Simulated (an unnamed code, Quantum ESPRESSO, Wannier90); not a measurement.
# straight Ru chain, spacing 2.43 Å: Wannier functions and conductance, part 6 of 6

Wanted: localised orbitals and the quantum conductance of this wire: straight Ru chain, spacing 2.43 Å.

Quantum ESPRESSO 7.5 and Wannier90 3.1.0; plane-wave DFT, PBE, GBRV ultrasoft pseudopotentials; cross-check by the unnamed code with PAW datasets.

So far. Step 9 (Localisation, bands and conductance): Disentanglement stopped at its cap on iterations, so these spreads are not final. Step 9 (Localisation, bands and conductance): At least 1 of the functions sits far from every atom, off the bonds: the outer window has let in states of the vacuum, so the basis is not the atomic one that was projected.

## (13) The same in the unnamed code

A second code with its own PAW datasets, on the same atoms.

Level of this step: plane-wave DFT, PBE, unnamed-code PAW (unnamed code).

System of this step: straight Ru chain, spacing 2.43 Å, 2 periods. The cell holds 2 atoms: 2 Ru. Its edges and angles: a = 8.000 Å, b = 8.000 Å, c = 4.860 Å, α = 90.0°, β = 90.0°, γ = 90.0°. Vacuum lies along a and b. The structure's axis is c.

Contents of input.yaml:

```yaml
crystal:
  lattice:
    - [8.0, 0.0, 0.0]
    - [0.0, 8.0, 0.0]
    - [0.0, 0.0, 4.86]
  atoms:
    - { symbol: Ru, position: [0.0, 0.0, 0.0] }
    - { symbol: Ru, position: [0.0, 0.0, 0.5] }
kpoints:
  mp_grid: { grid: [1, 1, 14] }
hamiltonian:
  xc: pbe
scf:
  occupations: { method: fermi_dirac, width: 0.05 }
  convergence: { dr2_threshold: 1.0e-08 }
output:
  transmission:
    leads: [[0, 0]]
    e_range: [-4.0, 2.0]
    de: 0.05
    kmesh: [1, 1]
    reduced_basis: true
```

Run with:

```console
dft run input.yaml --threads 4 --pin off --max-ram 12288MiB --backend cpu --events-out ev --progress --plain --runs-dir out
```

Numbers of over 12 decimals in the logs are rounded to 6 here.

The log of the run:

```text
Engine: dft, x86_64-unknown-linux-gnu
Pseudopotentials: kind: paw
Pseudopotential: Ru, paw, valence charge 16, recommended cutoff 420 eV (normal), Ru.paw
Functional definition: PBE
  parameter kappa = 0.804
  parameter beta = 0.066725
  exchange = pbe_x(kappa = kappa, mu = beta*pi^2/3)
  correlation = pbe_c(beta = beta)
Crystal: 2 atoms, lattice volume = 311.040 Å³
Basis set: ecut = 420 eV, 6057 PW (Γ)
Bands: 20, of which v1, the nominal top of the filled ones, is band 16 counted from 1 (15 counted from 0)
Symmetry: 32 space group operations
Space group: P4/mmm (ITA 123), of the structure as read, at distance tolerance 6.8e-5 Å
k-points: 8 of 14
Non-local potential: Ru, projectors of the file, l = 0: 3, l = 1: 2, l = 2: 2, l = 3: 1
PAW form: soft (Blöchl's): semilocal exchange-correlation on the pseudo side does not see the compensation charge
PAW one-centre angular grid: Ru, 590 points (default); XC on 64 Gauss nodes
Initial density: superposition of atomic densities (neutral atoms: chi_scale 0, normalization atom), corrected by the library's trained network
Initial wavefunctions: pseudopotential atomic-orbital guess
Functional: x = pbe(κ = 0.804, μ = 0.219515), c = pbe(β = 0.066725)
SCF iter   1: F=—  HF=-11748.408352 eV  |F-HF|=—  |Δ(HF+E_count)|=         —  Δρ=4.42e-3  dr2=6.20e-2  ethr=1.77e-3  ⟨swp⟩=6.0  Hψ=704  notcnv=0
preconditioner: auto → LDOS  [metal: Δε(μ)=0.042 eV  Ē_g=2.364 eV  σ=0.050 eV  W_gap=0.21  n_scr=38 (ndim 8)  ℏωp=8.4 eV  f_vac=0.693  D(μ)=10.75/eV (n_scr^D=78)  β→1.0]
SCF iter   2: F=—  HF=-11748.426198 eV  |F-HF|=—  |Δ(HF+E_count)|=   1.78e-2  Δρ=2.69e-3  dr2=1.35e-2  ethr=1.94e-4  ⟨swp⟩=2.4  Hψ=339  notcnv=0
SCF iter   3: F=—  HF=-11748.425211 eV  |F-HF|=—  |Δ(HF+E_count)|=   9.86e-4  Δρ=1.44e-3  dr2=3.57e-3  ethr=4.22e-5  ⟨swp⟩=2.0  Hψ=305  notcnv=0
SCF iter   4: F=—  HF=-11748.424519 eV  |F-HF|=—  |Δ(HF+E_count)|=   6.93e-4  Δρ=3.57e-4  dr2=5.59e-4  ethr=1.12e-5  ⟨swp⟩=1.0  Hψ=160  notcnv=0
SCF iter   5: F=—  HF=-11748.424424 eV  |F-HF|=—  |Δ(HF+E_count)|=   9.44e-5  Δρ=7.68e-5  dr2=2.68e-5  ethr=1.75e-6  ⟨swp⟩=2.1  Hψ=224  notcnv=0
SCF iter   6: F=—  HF=-11748.424447 eV  |F-HF|=—  |Δ(HF+E_count)|=   2.31e-5  Δρ=1.82e-5  dr2=1.95e-6  ethr=8.39e-8  ⟨swp⟩=2.1  Hψ=209  notcnv=0
SCF iter   7: F=—  HF=-11748.424560 eV  |F-HF|=—  |Δ(HF+E_count)|=   1.12e-4  Δρ=3.17e-6  dr2=2.71e-8  ethr=6.10e-9  ⟨swp⟩=2.0  Hψ=268  notcnv=0
SCF iter   8: F=-11748.424560 eV  HF=-11748.424560 eV  |F-HF|=6.66e-10  |Δ(HF+E_count)|=   1.73e-8  Δρ=3.15e-7  dr2=2.12e-10  ethr=3.13e-11  ⟨swp⟩=3.4  Hψ=399  notcnv=0
SCF 1 converged in 8 iterations: F = -11748.424560 eV  dr2 = 2.12e-10
  greatest PAW one-centre occupation: 0.999 electrons in one spin orbital (limit 2), on the Ru atom at site 1 (counted from 0), in its partial waves of l = 0
transmission: 6 of 36 steps passed
transmission: 12 of 36 steps passed
[...]
transmission: 36 of 36 steps passed
SCF converged after 8 iterations
Free energy (F): -11748.424560 eV
Harris-Foulkes:  -11748.424560 eV  (|F-HF|=6.66e-10)
Internal energy: -11748.340327 eV  (E = F + TS)
E sigma→0 (E₀):  -11748.382444 eV
Entropy (-TS):   -0.084232 eV (-42.116 meV/atom)
Fermi energy:    -2.579404 eV
--- Per-component energies (eV) ---
  E_band       = -895.331502
  E_kinetic    = 1024.137188
  E_local      = -9218.052476  (includes V_loc(G=0)·N_el)
  E_nonlocal   = 696.805503
  E_hartree    = 3757.553962
  E_xc         = -370.342986
  E_vxc        = -463.343843  (∫ρ·V_xc dr)
  E_paw        = -6925.711764  (= ΣΔE_a)
  E_vpaw       = -449.986375  (= ΣTr[D̂ρ^β])
  E_aug_tail   = -0.000355  (compensation charges beyond the density's cutoff)
  E_ewald      = -712.729400
  E_smearing   = -0.084232  (= −TS)
  E_closure    = 0.000000  (closes the sum)
  Σ components = -11748.424560   (vs F -11748.424560, Δ=0.00e0)
--- Band table (eV; the first three rows and the last of 8) ---
  k-point 0: bands = [... 12 lower, -3.4907, -3.4343, -2.4466, -2.4461, -1.3888, -1.0394, -1.0394, 0.3697]
  k-point 1: bands = [... 12 lower, -3.4789, -3.4088, -2.4613, -2.4607, -1.4391, -1.1852, -1.1852, 0.4925]
  k-point 2: bands = [... 12 lower, -3.4439, -3.3322, -2.5042, -2.5035, -1.5873, -1.5304, -1.5304, 0.7746]
  k-point 7: bands = [... 12 lower, -3.8085, -3.8085, -2.9988, -2.9988, -2.9962, -2.9962, -2.1171, -2.1171]
--- Transmission ---
  basis      : 561 plane waves across, 6 finite elements along
  points     : 1, standing for a mesh of 1 x 1
  energies   : 121 from -4.000000 to 2.000000 eV about the Fermi level, 0.050000 eV apart; the leads are filled to 0.000000 eV, and channels, transmission and decay are at 0.000000 eV
  crystal 0  : Ru2, at the sites [0, 0], period 4.8600 Å: whole cells are its period
    offset         : up to 0.0000 Å between an atom of the period and one for which it stands
    channels       : 6.000000e0 a spin
    conductance    : none, the energies end too early or step too widely for 300 K: set another output.transmission.e_range or a lower de, or, where they end at an eighth of basis.ecutwfc, a higher one
```

It took 5.4 s on 4 threads of AMD EPYC 9B45 (Zen 5), shared host; peak memory 0.59 GiB; 18 s of CPU time.

This step gave:

```
free energy                                : -11748.4246 eV
energy at zero smearing                    : -11748.3824 eV
smearing term TS                           : 0.08423 eV
Fermi energy                               : -2.579 eV
symmetry operations                        : 32
lead channels at the Fermi level, one spin : 6
```

Per spin. Open channels against energy, zero at the Fermi level:

```
energy (eV)  open channels
    -4.0000              1
    -3.7500              1
    -3.5000              1
    -3.2500              1
    -3.0000              1
    -2.7500              3
    -2.5000              3
    -2.2500              3
    -2.0000              3
    -1.7500              3
    -1.5000              3
    -1.2500              3
    -1.0000              3
    -0.7500              6
    -0.5000              6
    -0.2500              6
     0.0000              6
     0.2500              4
     0.5000              4
     0.7500              4
     1.0000              4
     1.2500              3
     1.5000              3
     1.7500              1
     2.0000              1
```

## (14) A check by hand

6 channels × 77.48 µS = 465 µS, a two-terminal resistance of 12.906/6 = 2.15 kΩ whatever the wire's length, as long as nothing scatters.

## (15) What came out

| Property | Result |
| --- | --- |
| open channels at the Fermi level, per spin | 6 |
| total spread | 11.7 Å² |
| gauge-invariant spread | 9.69 Å² |
| largest band misfit in the frozen window | 0.0104 eV |
| channels at the Fermi level by the unnamed code | 6 |

In words: The wire offers 6 channels per spin at the Fermi level. Between -4 and 1.5 eV the channel count from Wannier functions equals that from the unnamed code's layer matching at 99 % of the energies; outside the frozen window the Wannier bands are not held to the plane-wave ones. Each plane-wave level in the frozen window has a Wannier level within 0.02 eV; this test doesn't see extra bands that a model may add. Disentanglement stopped at its cap on iterations, so the spreads are not final; the frozen states are kept all the same. At least one function lies in the vacuum, so the spreads don't describe atomic orbitals, though the frozen bands are still reproduced. The wire is perfect, so the conductance only counts bands: each channel, with its partner of the other spin, carries G₀ = 2e²/h. It was run without spin polarisation, which was not tested.

[Logs are printed without paths, hosts, clocks, repeated set-up lines and the standing remarks that a program may print on its own settings, such as how far it seeks lower states.]

[Hosts, paths, dates, database ids (printed as entryN), source tags and the programs' standing remarks are cut or masked in the printed files.]

[Maps of the electrostatic potential energy from the unnamed code leave out the sawtooth potential of an applied field or a dipole correction, so their vacuum need not be flat; planar profiles and work functions include it.]
